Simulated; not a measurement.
# K2Tl2SeO: complex band structure

Aim: relax a made-up compound, K2Tl2SeO, and see how good a tunnel barrier it would be. It is built by putting Se for part of the O in the KTlO structure of space group C2/m, with the volume rescaled by atomic radii. The parent structure comes from the Materials Project.

Method: r2SCAN DFT, plane waves, PAW files, in the first sound run; inputs show where later runs differ.

The structure was built from a prototype and need not be the compound's stable phase.

## (1) Starting point

It takes space group Cm (No. 8, monoclinic). The conventional cell has a = 13.339 Å, b = 3.733 Å, c = 6.441 Å, α = 90.00°, β = 106.93°, γ = 90.00°. Nearest to K lie 2 O at 2.75 Å and 1 Se at 2.80 Å. K has 2 Se at 2.75 Å and 1 O at 2.80 Å nearest. Nearest to Tl lie 1 O at 2.41 Å and 2 Se at 2.51 Å. Nearest to Tl lie 1 Se at 2.41 Å and 2 O at 2.51 Å. Nearest to O lie 3 Tl at 2.41 to 2.51 Å and 3 K at 2.75 to 2.80 Å. Se has 3 Tl at 2.41 to 2.51 Å and 3 K at 2.75 to 2.80 Å nearest. It derives from KTlO. Se for part of the O in the KTlO structure of space group C2/m. Farther neighbours and most contacts between anions are not listed.

## (2) Cell and atoms at rest

The substituted atoms don't fit the parent's cell, so cell and atoms relax together. A small smearing keeps the run stable in case the gap closes on the way.

input.yaml reads:

```yaml
crystal:
  lattice:
    - [6.6696900933, -1.8663331906, 0.0]
    - [6.6696900933, 1.8663331906, 0.0]
    - [-1.8753241522, 0.0, 6.1616909247]
  atoms:
    - { symbol: K, position: [0.87030256, 0.87030256, 0.65264148] }
    - { symbol: K, position: [0.12969744, 0.12969744, 0.34735852] }
    - { symbol: Tl, position: [0.36261797, 0.36261797, 0.15210824] }
    - { symbol: Tl, position: [0.63738203, 0.63738203, 0.84789176] }
    - { symbol: O, position: [0.2500569, 0.2500569, 0.78318625] }
    - { symbol: Se, position: [0.7499431, 0.7499431, 0.21681375] }
kpoints:
  mp_grid: { grid: [6, 6, 4] }
scf:
  occupations: { method: gaussian, width: 0.03 }
hamiltonian:
  xc: r2scan
output:
  forces: true
  stress: true
relax:
  f_tol: 0.02
  max_steps: 60
  cell: {}
```

Launch:

```
$ dft run input.yaml --threads 2 --pin off --max-ram 4096MiB --backend cpu --events-out ev --progress --plain --runs-dir out
```

Numbers of over 12 decimals in the logs are rounded to 6 here.

The program printed:

```text
Engine: dft, x86_64-unknown-linux-gnu
Pseudopotentials: kind: paw
Pseudopotential: K, paw, valence charge 9, recommended cutoff 500 eV (meta_gga), K.paw
Pseudopotential: Tl, paw, valence charge 13, recommended cutoff 500 eV (meta_gga), Tl.paw
Pseudopotential: O, paw, valence charge 6, recommended cutoff 500 eV (meta_gga), O.paw
Pseudopotential: Se, paw, valence charge 16, recommended cutoff 500 eV (meta_gga), Se.paw
Functional definition: r2SCAN
  parameter k0 = 0.174
  parameter k1 = 0.065
  parameter a1 = 4.9479
  exchange = r2scan_x(k0 = k0, k1 = k1, a1 = a1)
  correlation = r2scan_c
Crystal: 6 atoms, lattice volume = 153.400 Å³
Basis set: ecut = 500 eV, 3911 PW (Γ), exchange–correlation on 216×216×192 points (64 copies of the dense FFT grid, shifted against one another)
Bands: 40, of which v1, the nominal top of the filled ones, is band 33 counted from 1 (32 counted from 0)
Symmetry: 2 space group operations
Space group: Cm (ITA 8), of the structure as read, at distance tolerance 5.4e-5 Å
k-points: 47 of 144 (time reversal used)
Non-local potential: K, projectors of the file, l = 0: 3, l = 1: 2, l = 2: 2
Non-local potential: Tl, projectors of the file, l = 0: 2, l = 1: 2, l = 2: 2, l = 3: 1
Non-local potential: O, projectors of the file, l = 0: 2, l = 1: 2, l = 2: 1
Non-local potential: Se, projectors of the file, l = 0: 2, l = 1: 2, l = 2: 3, l = 3: 1
PAW form: soft (Blöchl's): semilocal exchange-correlation on the pseudo side does not see the compensation charge
PAW frozen core: K, regenerated for the run's functional (the file was generated under x = pbe(κ = 0.804, μ = 0.219515), c = pbe(β = 0.066725))
PAW frozen core: Tl, regenerated for the run's functional (the file was generated under x = pbe(κ = 0.804, μ = 0.219515), c = pbe(β = 0.066725))
PAW frozen core: O, regenerated for the run's functional (the file was generated under x = pbe(κ = 0.804, μ = 0.219515), c = pbe(β = 0.066725))
PAW frozen core: Se, regenerated for the run's functional (the file was generated under x = pbe(κ = 0.804, μ = 0.219515), c = pbe(β = 0.066725))
PAW one-centre angular grid: K, 302 points (default); XC on 160 Gauss nodes
PAW one-centre angular grid: Tl, 590 points (default); XC on 160 Gauss nodes
PAW one-centre angular grid: O, 302 points (default); XC on 160 Gauss nodes
PAW one-centre angular grid: Se, 590 points (default); XC on 160 Gauss nodes
Initial density: superposition of atomic densities (neutral atoms: chi_scale 0, normalization atom), corrected by the library's trained network
Initial wavefunctions: pseudopotential atomic-orbital guess
Functional: x = r2scan, c = r2scan; τ floored in thin density (d = 2e-4 eV/Å³)
SCF iter   1: F=—  HF=-32049.222766 eV  |F-HF|=—  |Δ(HF+E_count)|=         —  Δρ=8.34e-3  dr2=1.14e-1  dr2_τ=9.40e-2  ethr=1.77e-3  ⟨swp⟩=8.4  Hψ=9216  notcnv=0  defer=13
preconditioner: auto → Resta (q_TF=auto, 2.371 Å⁻¹)  ε∞=3.3  [insulator: Δε(μ)=1.545 eV  Ē_g=14.105 eV  σ=0.030 eV  W_gap=1.00  n_scr=36 (ndim 8)  ℏωp=21.6 eV  f_vac=0.080  D(μ)=0.00/eV (n_scr^D=0)  ε∞_Penn≈3.3]
SCF iter   2: F=—  HF=-32049.296442 eV  |F-HF|=—  |Δ(HF+E_count)|=   7.37e-2  Δρ=4.29e-3  dr2=2.12e-2  dr2_τ=3.45e-3  ethr=1.73e-4  ⟨swp⟩=3.0  Hψ=3882  notcnv=0  defer=112
SCF iter   3: F=—  HF=-32049.295028 eV  |F-HF|=—  |Δ(HF+E_count)|=   1.41e-3  Δρ=2.02e-3  dr2=8.71e-3  dr2_τ=7.50e-4  ethr=3.21e-5  ⟨swp⟩=2.0  Hψ=3207  notcnv=0  defer=65
automatic band count: iteration 3 solves 39 bands in place of 40: the levels show a gap, and the empty bands left out lie too high to hold charge; the band table lists the bands solved (type scf.n_extra_bands for more)
SCF iter   4: F=—  HF=-32049.294260 eV  |F-HF|=—  |Δ(HF+E_count)|=   7.68e-4  Δρ=8.47e-4  dr2=1.01e-3  dr2_τ=1.08e-4  ethr=1.32e-5  ⟨swp⟩=2.0  Hψ=3202  notcnv=0  defer=65
SCF iter   5: F=—  HF=-32049.294329 eV  |F-HF|=—  |Δ(HF+E_count)|=   6.84e-5  Δρ=1.89e-4  dr2=8.19e-5  dr2_τ=3.85e-6  ethr=1.53e-6  ⟨swp⟩=2.0  Hψ=2990  notcnv=0  defer=65
SCF iter   6: F=—  HF=-32049.294448 eV  |F-HF|=—  |Δ(HF+E_count)|=   1.19e-4  Δρ=5.56e-5  dr2=6.68e-6  dr2_τ=4.25e-7  ethr=1.24e-7  ⟨swp⟩=2.0  Hψ=3328  notcnv=0  defer=65
SCF iter   7: F=—  HF=-32049.294450 eV  |F-HF|=—  |Δ(HF+E_count)|=   2.49e-6  Δρ=2.16e-5  dr2=8.56e-7  dr2_τ=6.28e-8  ethr=1.01e-8  ⟨swp⟩=2.0  Hψ=3323  notcnv=0  defer=65
SCF iter   8: F=-32049.294451 eV  HF=-32049.294451 eV  |F-HF|=4.19e-8  |Δ(HF+E_count)|=   5.52e-7  Δρ=6.07e-6  dr2=7.18e-8  dr2_τ=2.84e-9  ethr=1.52e-10  ⟨swp⟩=3.0  Hψ=7266  notcnv=0
SCF 1 converged in 8 iterations: F = -32049.294451 eV  dr2 = 7.18e-8
  greatest PAW one-centre occupation: 1.000 electrons in one spin orbital (limit 2), on the Se atom at site 5 (counted from 0), in its partial waves of l = 2
relax step   1: F+E_penalty+E_count = -32049.29445083 eV  Δ(F+E_penalty+E_count) = +0.000e0 eV  max|allowed force component| = 4.072e0 eV/Å  Δτ_max = 0.0000 Å  P = +12.043 GPa  Ω = 153.400 Å³  (8 SCF iters, dr2 threshold 1.00e-7 eV, accepted)
Crystal: 6 atoms, lattice volume = 161.562 Å³
Basis set: ecut = 500 eV, 4075 PW (Γ), exchange–correlation on 216×216×192 points (64 copies of the dense FFT grid, shifted against one another)
Initial density: handed on by an earlier stage of this run
Initial wavefunctions: those handed on with the density
iter 1 solved again at ethr=6.15e-4 eV; its pass at ethr=3.10e-3 eV (dr2=4.06e-1 eV) is discarded
SCF iter   1: F=—  HF=-32050.292875 eV  |F-HF|=—  |Δ(HF+E_count)|=         —  Δρ=1.48e-2  dr2=4.13e-1  dr2_τ=4.54e0  ethr=6.15e-4  ⟨swp⟩=1.0  Hψ=9102  notcnv=0
automatic band count: iteration 1 solves 38 bands in place of 40: the levels show a gap, and the empty bands left out lie too high to hold charge; the band table lists the bands solved (type scf.n_extra_bands for more)
preconditioner: auto → Resta (q_TF=auto, 2.350 Å⁻¹)  ε∞=3.6  [insulator: Δε(μ)=1.629 eV  Ē_g=13.021 eV  σ=0.030 eV  W_gap=1.00  n_scr=36 (ndim 8)  ℏωp=21.1 eV  f_vac=0.076  D(μ)=0.00/eV (n_scr^D=0)  ε∞_Penn≈3.6]
SCF iter   2: F=—  HF=-32051.065932 eV  |F-HF|=—  |Δ(HF+E_count)|=   7.73e-1  Δρ=6.76e-3  dr2=6.09e-2  dr2_τ=8.78e-3  ethr=6.15e-4  ⟨swp⟩=3.1  Hψ=3579  notcnv=0
SCF iter   3: F=—  HF=-32051.063023 eV  |F-HF|=—  |Δ(HF+E_count)|=   2.91e-3  Δρ=3.70e-3  dr2=2.35e-2  dr2_τ=2.53e-3  ethr=9.23e-5  ⟨swp⟩=2.0  Hψ=3572  notcnv=0  defer=47
SCF iter   4: F=—  HF=-32051.063358 eV  |F-HF|=—  |Δ(HF+E_count)|=   3.36e-4  Δρ=1.96e-3  dr2=5.60e-3  dr2_τ=7.37e-4  ethr=3.57e-5  ⟨swp⟩=2.1  Hψ=3155  notcnv=0  defer=47
[...]
SCF iter   7: F=—  HF=-32051.632885 eV  |F-HF|=—  |Δ(HF+E_count)|=   1.31e-4  Δρ=5.32e-5  dr2=9.91e-6  dr2_τ=5.18e-7  ethr=1.29e-7  ⟨swp⟩=2.0  Hψ=2918  notcnv=0  defer=47
SCF iter   8: F=-32051.632888 eV  HF=-32051.632888 eV  |F-HF|=8.83e-8  |Δ(HF+E_count)|=   2.95e-6  Δρ=1.19e-5  dr2=4.75e-7  dr2_τ=3.33e-8  ethr=9.09e-10  ⟨swp⟩=3.8  Hψ=8344  notcnv=0
SCF 3 converged in 8 iterations: F = -32051.632888 eV  dr2 = 4.75e-7
relax step   3: F+E_penalty+E_count = -32051.63288753 eV  Δ(F+E_penalty+E_count) = -5.687e-1 eV  max|allowed force component| = 4.529e-1 eV/Å  Δτ_max = 0.2000 Å  P = +1.655 GPa  Ω = 174.122 Å³  energy of the carried Pulay correction = -1.963e-3 eV  (8 SCF iters, dr2 threshold 6.00e-7 eV, accepted)
[... from here on, the SCF cycles and remarks between the steps are left out ...]
relax step   4: F+E_penalty+E_count = -32051.76525957 eV  Δ(F+E_penalty+E_count) = -1.324e-1 eV  max|allowed force component| = 2.750e-1 eV/Å  Δτ_max = 0.0657 Å  P = +0.501 GPa  Ω = 178.008 Å³  energy of the carried Pulay correction = -2.304e-3 eV  (8 SCF iters, dr2 threshold 6.00e-7 eV, accepted)
relax step   5: F+E_penalty+E_count = -32051.78795000 eV  Δ(F+E_penalty+E_count) = -2.269e-2 eV  max|allowed force component| = 1.582e-1 eV/Å  Δτ_max = 0.1063 Å  P = -0.125 GPa  Ω = 179.873 Å³  energy of the carried Pulay correction = -2.465e-3 eV  (8 SCF iters, dr2 threshold 6.00e-7 eV, accepted)
relax step   6: F+E_penalty+E_count = -32051.80682926 eV  Δ(F+E_penalty+E_count) = -1.888e-2 eV  max|allowed force component| = 4.056e-2 eV/Å  Δτ_max = 0.0473 Å  P = -0.025 GPa  Ω = 177.736 Å³  energy of the carried Pulay correction = -2.280e-3 eV  (7 SCF iters, dr2 threshold 6.00e-7 eV, accepted)
relax step   7: F+E_penalty+E_count = -32051.80771663 eV  Δ(F+E_penalty+E_count) = -8.874e-4 eV  max|allowed force component| = 7.687e-2 eV/Å  Δτ_max = 0.0504 Å  P = -0.038 GPa  Ω = 177.953 Å³  energy of the carried Pulay correction = -2.299e-3 eV  (8 SCF iters, dr2 threshold 1.03e-7 eV, accepted)
relax step   8: F+E_penalty+E_count = -32051.80887176 eV  Δ(F+E_penalty+E_count) = -1.155e-3 eV  max|allowed force component| = 9.608e-3 eV/Å  Δτ_max = 0.0193 Å  P = -0.011 GPa  Ω = 177.860 Å³  energy of the carried Pulay correction = -2.291e-3 eV  (7 SCF iters, dr2 threshold 3.69e-7 eV, accepted)
relax step   9: F+E_penalty+E_count = -32051.80883314 eV  Δ(F+E_penalty+E_count) = +3.863e-5 eV  max|allowed force component| = 2.516e-2 eV/Å  Δτ_max = 0.0080 Å  P = -0.019 GPa  Ω = 177.496 Å³  energy of the carried Pulay correction = -2.259e-3 eV  (9 SCF iters, rejected (line search))
relax step  10: F+E_penalty+E_count = -32051.80893994 eV  Δ(F+E_penalty+E_count) = -6.818e-5 eV  max|allowed force component| = 4.647e-3 eV/Å  Δτ_max = 0.0037 Å  P = +0.004 GPa  Ω = 177.635 Å³  energy of the carried Pulay correction = -2.271e-3 eV  (9 SCF iters, accepted)
relax step  11: F+E_penalty+E_count = -32051.81383501 eV  Δ(F+E_penalty+E_count) = -4.895e-3 eV  max|allowed force component| = 4.924e-3 eV/Å  Δτ_max = 0.0000 Å  P = +0.034 GPa  Ω = 177.635 Å³  stress off target by 6.63e-2 GPa  SCF on the basis re-selected at this cell (its energy is not comparable with the rows above)  (7 SCF iters)
relax step  12: F+E_penalty+E_count = -32051.81387491 eV  Δ(F+E_penalty+E_count) = -3.990e-5 eV  max|allowed force component| = 4.211e-3 eV/Å  Δτ_max = 0.0017 Å  P = -0.005 GPa  Ω = 177.892 Å³  energy of the carried Pulay correction = -2.088e-5 eV  (7 SCF iters, dr2 threshold 1.10e-8 eV, accepted)
iter 1 solved again at ethr=2.20e-8 eV; its pass at ethr=3.10e-3 eV (dr2=1.45e-5 eV) is discarded
SCF iter   1: F=—  HF=-32051.814006 eV  |F-HF|=—  |Δ(HF+E_count)|=         —  Δρ=1.44e-5  dr2=9.43e-9  dr2_τ=4.36e-9  ethr=2.20e-8  ⟨swp⟩=3.3  Hψ=13603  notcnv=0
preconditioner: auto → Resta (q_TF=auto, 2.313 Å⁻¹)  ε∞=3.2  [insulator: Δε(μ)=1.633 eV  Ē_g=13.435 eV  σ=0.030 eV  W_gap=1.00  n_scr=38 (ndim 8)  ℏωp=20.1 eV  f_vac=0.114  D(μ)=0.00/eV (n_scr^D=0)  ε∞_Penn≈3.2]
SCF iter   2: F=—  HF=-32051.813894 eV  |F-HF|=—  |Δ(HF+E_count)|=   1.12e-4  Δρ=7.26e-6  dr2=2.85e-9  dr2_τ=3.86e-8  ethr=1.43e-11  ⟨swp⟩=2.5  Hψ=3464  notcnv=0
SCF iter   3: F=—  HF=-32051.813894 eV  |F-HF|=—  |Δ(HF+E_count)|=   3.64e-7  Δρ=6.10e-7  dr2=7.48e-10  dr2_τ=9.30e-11  ethr=4.31e-12  ⟨swp⟩=2.0  Hψ=3196  notcnv=0
SCF iter   4: F=—  HF=-32051.813894 eV  |F-HF|=—  |Δ(HF+E_count)|=  1.96e-10  Δρ=2.88e-7  dr2=1.26e-10  dr2_τ=3.94e-11  ethr=1.13e-12  ⟨swp⟩=2.0  Hψ=3431  notcnv=0
SCF iter   5: F=-32051.813894 eV  HF=-32051.813894 eV  |F-HF|=2.15e-10  |Δ(HF+E_count)|=  1.42e-10  Δρ=1.95e-7  dr2=3.08e-11  dr2_τ=2.21e-11  ethr=1.00e-12  ⟨swp⟩=4.2  Hψ=5554  notcnv=0
SCF 13 converged in 5 iterations: F = -32051.813894 eV  dr2 = 3.08e-11
relax step  13: F+E_penalty+E_count = -32051.81389352 eV  Δ(F+E_penalty+E_count) = -1.861e-5 eV  max|allowed force component| = 4.216e-3 eV/Å  Δτ_max = 0.0000 Å  P = -0.005 GPa  Ω = 177.892 Å³  stress off target by 8.96e-3 GPa  SCF on the basis re-selected at this cell (its energy is not comparable with the rows above)  (5 SCF iters)
basis re-selected at this cell: Δ(F+E_penalty+E_count) = -1.861e-5 eV, ΔP = -0.000 GPa vs the last step (what re-selecting the basis moved, of the pressure what is left beyond the Pulay correction that the steps carried, after the strain that the cell walked since its last selection, with what the two solves' SCF thresholds leave and, on support functions, any second-order correction that the steps lacked; it is no m [...]
SCF converged after 5 iterations
Free energy (F): -32051.813894 eV
Harris-Foulkes:  -32051.813894 eV  (|F-HF|=2.15e-10)
Internal energy: -32051.813894 eV  (E = F + TS)
E sigma→0 (E₀):  -32051.813894 eV
Fermi energy:    6.103806 eV
--- Per-component energies (eV) ---
  E_band       = -722.082333
  E_kinetic    = 1473.015392
  E_local      = -6990.087001  (includes V_loc(G=0)·N_el)
  E_nonlocal   = 112.281116
  E_hartree    = 2981.467126
  E_xc         = -877.247616
  E_vxc        = -898.712437  (∫ρ·V_xc dr)
  E_paw        = -24044.939363  (= ΣΔE_a)
  E_vpaw       = -440.493936  (= ΣTr[D̂ρ^β])
  E_aug_tail   = 0.000798  (compensation charges beyond the density's cutoff)
  E_vtau       = 58.979539  (kinetic-family band-sum trace: ∫τ·v_τ [+ j·A + Jᵃ·Aᵃ] dr)
  E_ewald      = -4706.194786
  E_core_change = -0.109559  (= ΣΔE_core)
  E_smearing   = -0.000000  (= −TS)
  E_closure    = -0.000000  (closes the sum)
  Σ components = -32051.813894   (vs F -32051.813894, Δ=0.00e0)
--- Forces (eV/Å), atoms counted from 1 ---
  atom   1  K     -0.00036431     0.00000000    -0.00212822
  atom   2  K      0.00421652    -0.00000000    -0.00356503
  atom   3  Tl    -0.00069860     0.00000000     0.00024911
  atom   4  Tl     0.00120735    -0.00000000     0.00115328
  atom   5  O     -0.00199532     0.00000000     0.00256184
  atom   6  Se    -0.00236483    -0.00000000     0.00173184
  max |Σ_I F_I| component: 2.82e-6 eV/Å
--- Stress (GPa, compression-positive) ---
       -0.008845      -0.000000       0.001095
       -0.000000      -0.006041      -0.000000
        0.001095      -0.000000       0.001164
  P = ⅓ Tr σ = -0.0046 GPa (-0.046 kbar)
--- Relaxed structure (11 steps of the walk, 10 accepted, 2 SCFs on fresh bases) ---
  F+E_penalty+E_count = -32051.81389352 eV   max|allowed force component| = 4.216e-3 eV/Å   (the final SCF, on the basis selected at the relaxed cell)
  cell:  # Å, volume = 177.8924 Å³
    - [6.595404, -1.996657, -0.422717]
    - [6.595404, 1.996657, -0.422717]
    - [-2.244958, 0.0, 6.898220]
  atoms:
    - { symbol: K, position: [0.871506, 0.871506, 0.703686] }
    - { symbol: K, position: [0.115653, 0.115653, 0.384148] }
    - { symbol: Tl, position: [0.375455, 0.375455, 0.100764] }
    - { symbol: Tl, position: [0.634668, 0.634668, 0.807668] }
    - { symbol: O, position: [0.243631, 0.243631, 0.772660] }
    - { symbol: Se, position: [0.759088, 0.759088, 0.231074] }
```

Elapsed: 1.9 min, on 2 threads of AMD EPYC 9R45, shared host; peak memory 1.3 GiB.

Step by step:

```csv
step,energy less that of the first step (eV),largest force component (eV/Å),pressure (GPa),volume (Å³)
1,0.0000,4.0722,12.04,153.40
2,-1.7697,1.0118,3.84,161.56
3,-2.3384,0.4529,1.66,174.12
4,-2.4708,0.2750,0.50,178.01
5,-2.4935,0.1582,-0.12,179.87
6,-2.5124,0.0406,-0.02,177.74
7,-2.5133,0.0769,-0.04,177.95
8,-2.5144,0.0096,-0.01,177.86
9,-2.5144,0.0252,-0.02,177.50
10,-2.5145,0.0046,0.00,177.64
11*,-2.5194,0.0049,0.03,177.64
12,-2.5194,0.0042,0.00,177.89
13*,-2.5194,0.0042,0.00,177.89
```

Relaxation steps marked * repeat the geometry before them on a plane-wave basis chosen anew for their cell, so energy and pressure can jump there. Relaxation step 9 was tried and not accepted.

Forces are held to the 2 operations that the run works with; a distortion that breaks them can't arise in this run.

```csv
cell as run,before,after,change
a (Å),6.926,6.904,-0.3 %
b (Å),6.926,6.904,-0.3 %
c (Å),6.441,7.254,+12.6 %
α (°),106.28,110.72,+4.2 %
β (°),106.28,110.72,+4.2 %
γ (°),31.27,33.62,+7.5 %
volume (Å³/atom),25.57,29.65,+16.0 %
```

The atoms that moved most (Å, as changes of fractional coordinates times the final cell):

```csv
atom,dx,dy,dz,length
Tl3,0.285,0.000,-0.365,0.463
K2,-0.268,0.000,0.266,0.377
K1,-0.099,0.000,0.351,0.365
Tl4,0.055,0.000,-0.275,0.281
Se6,0.089,0.000,0.091,0.127
O5,-0.061,0.000,-0.067,0.091
```

The relaxed structure:

```xyz
6
Lattice="6.5954 -1.9967 -0.4227 6.5954 1.9967 -0.4227 -2.2450 0.0000 6.8982" Properties=species:S:1:pos:R:3 pbc="T T T"
K     9.9161    0.0000    4.1174
K     0.6632    0.0000    2.5522
Tl    4.7263    0.0000    0.3777
Tl    6.5586    0.0000    5.0349
O     1.4791    0.0000    5.1240
Se    9.4942    0.0000    0.9522
```

Numbers from this step:

* free energy: -32051.8139 eV
* Fermi energy: 6.104 eV
* pressure: -0.004574 GPa

The largest force component on a free atom ends at 0.0042 eV/Å.

## (3) The bulk crystal and its band edges

The energy window and the wavevectors of the next steps follow from the band edges, so these are searched first, off the mesh as well.

input.yaml reads:

```yaml
crystal:
  lattice:
    - [6.5954044399, -1.9966567276, -0.4227171382]
    - [6.5954044399, 1.9966567276, -0.4227171382]
    - [-2.2449579192, 0.0, 6.8982199453]
  atoms:
    - { symbol: K, position: [0.8715060736, 0.8715060736, 0.7036861271] }
    - { symbol: K, position: [0.11565268, 0.11565268, 0.3841483967] }
    - { symbol: Tl, position: [0.3754545983, 0.3754545983, 0.1007642974] }
    - { symbol: Tl, position: [0.6346681291, 0.6346681291, 0.8076678112] }
    - { symbol: O, position: [0.2436306536, 0.2436306536, 0.7726595034] }
    - { symbol: Se, position: [0.7590878655, 0.7590878655, 0.2310738641] }
kpoints:
  mp_grid: { grid: [6, 6, 4] }
  band_path: { path: [VBM, CBM], npoints: 30 }
scf:
  occupations: { method: fixed }
hamiltonian:
  xc: r2scan
output:
  eigenvalues: true
  write_potential: true
  write_density: true
  volumetric_format: npy
```

The program printed:

```text
[...]
Crystal: 6 atoms, lattice volume = 177.892 Å³
Basis set: ecut = 500 eV, 4521 PW (Γ), exchange–correlation on 216×216×216 points (64 copies of the dense FFT grid, shifted against one another)
Bands: 40, of which v1, the nominal top of the filled ones, is band 33 counted from 1 (32 counted from 0)
Symmetry: 2 space group operations
[...]
k-points: 47 of 144 (time reversal used)
[...]
SCF iter   1: F=—  HF=-32051.779896 eV  |F-HF|=—  |Δ(HF+E_count)|=         —  Δρ=7.45e-3  dr2=1.09e-1  dr2_τ=5.92e-2  ethr=1.77e-3  ⟨swp⟩=5.0  Hψ=7007  notcnv=0  defer=230
[...]
SCF iter   8: F=-32051.813893 eV  HF=-32051.813893 eV  |F-HF|=1.33e-8  |Δ(HF+E_count)|=   5.48e-7  Δρ=6.63e-6  dr2=9.96e-8  dr2_τ=3.86e-9  ethr=1.52e-10  ⟨swp⟩=9.1  Hψ=9084  notcnv=0
SCF 1 converged in 8 iterations: F = -32051.813893 eV  dr2 = 9.96e-8
[...]
NSCF: frozen V_eff on 68 k-points
[...]
SCF converged after 8 iterations
Free energy (F): -32051.813893 eV
[...]
Internal energy: -32051.813893 eV  (E = F + TS)
E sigma→0 (E₀):  -32051.813893 eV
Fermi energy:    5.287746 eV
[...]
--- Band table (eV; the first three rows and the last of 47) ---
  k-point 0: bands = [... 29 lower, 3.6465, 4.3013, 4.9227, 5.0568, 7.7644, 8.3543, 9.5441, 9.9958, ... 3 higher]
  k-point 1: bands = [... 29 lower, 3.6449, 4.2464, 4.9083, 5.0465, 7.8163, 8.2905, 9.3832, 9.7501, ... 3 higher]
  k-point 2: bands = [... 29 lower, 3.8866, 4.1141, 4.8476, 5.0362, 7.6073, 8.1413, 9.6111, 10.2035, ... 3 higher]
  k-point 46: bands = [... 29 lower, 3.9731, 4.4968, 5.0418, 5.1924, 7.1019, 8.4306, 9.5776, 10.1334, ... 3 higher]
```

It took 42 s on 2 threads; peak memory 1.2 GiB; 83 s of CPU time.

The column dr2 measures how far the density is from self-consistency, as an energy; F and HF (Harris–Foulkes) agree once it is small.

This step gave:

- Fermi energy: 5.288 eV
- gap on the k-mesh: 1.633 eV
- gap on path: 1.597 eV, by band count; negative where bands overlap
- direct gap on path: 1.672 eV
- edge places on path: 0, 1.571 1/A along the path

The electronic bands at the labelled points (eV, zero at the Fermi level (highest filled level under fixed occupations); v1 is the highest filled band, c1 the lowest empty one):

```csv
point,v4,v3,v2,v1,c1,c2,c3,c4
VBM,-1.05,-1.00,-0.36,0.00,1.93,2.48,3.28,4.85
halfway,-1.64,-1.49,-0.71,-0.50,2.33,2.97,3.67,3.97
CBM,-1.22,-0.87,-0.24,-0.07,1.60,2.83,3.73,4.96
```

The searched edges give 1.60 eV, under the 1.63 eV of the mesh, which misses an edge.

[end of part 1 of 2]

[Logs are printed without paths, hosts, clocks, repeated set-up lines and the standing remarks that a program may print on its own settings, such as how far it seeks lower states.]

[Hosts, paths, dates, database ids (printed as entryN), source tags and the programs' standing remarks are cut or masked in the printed files.]
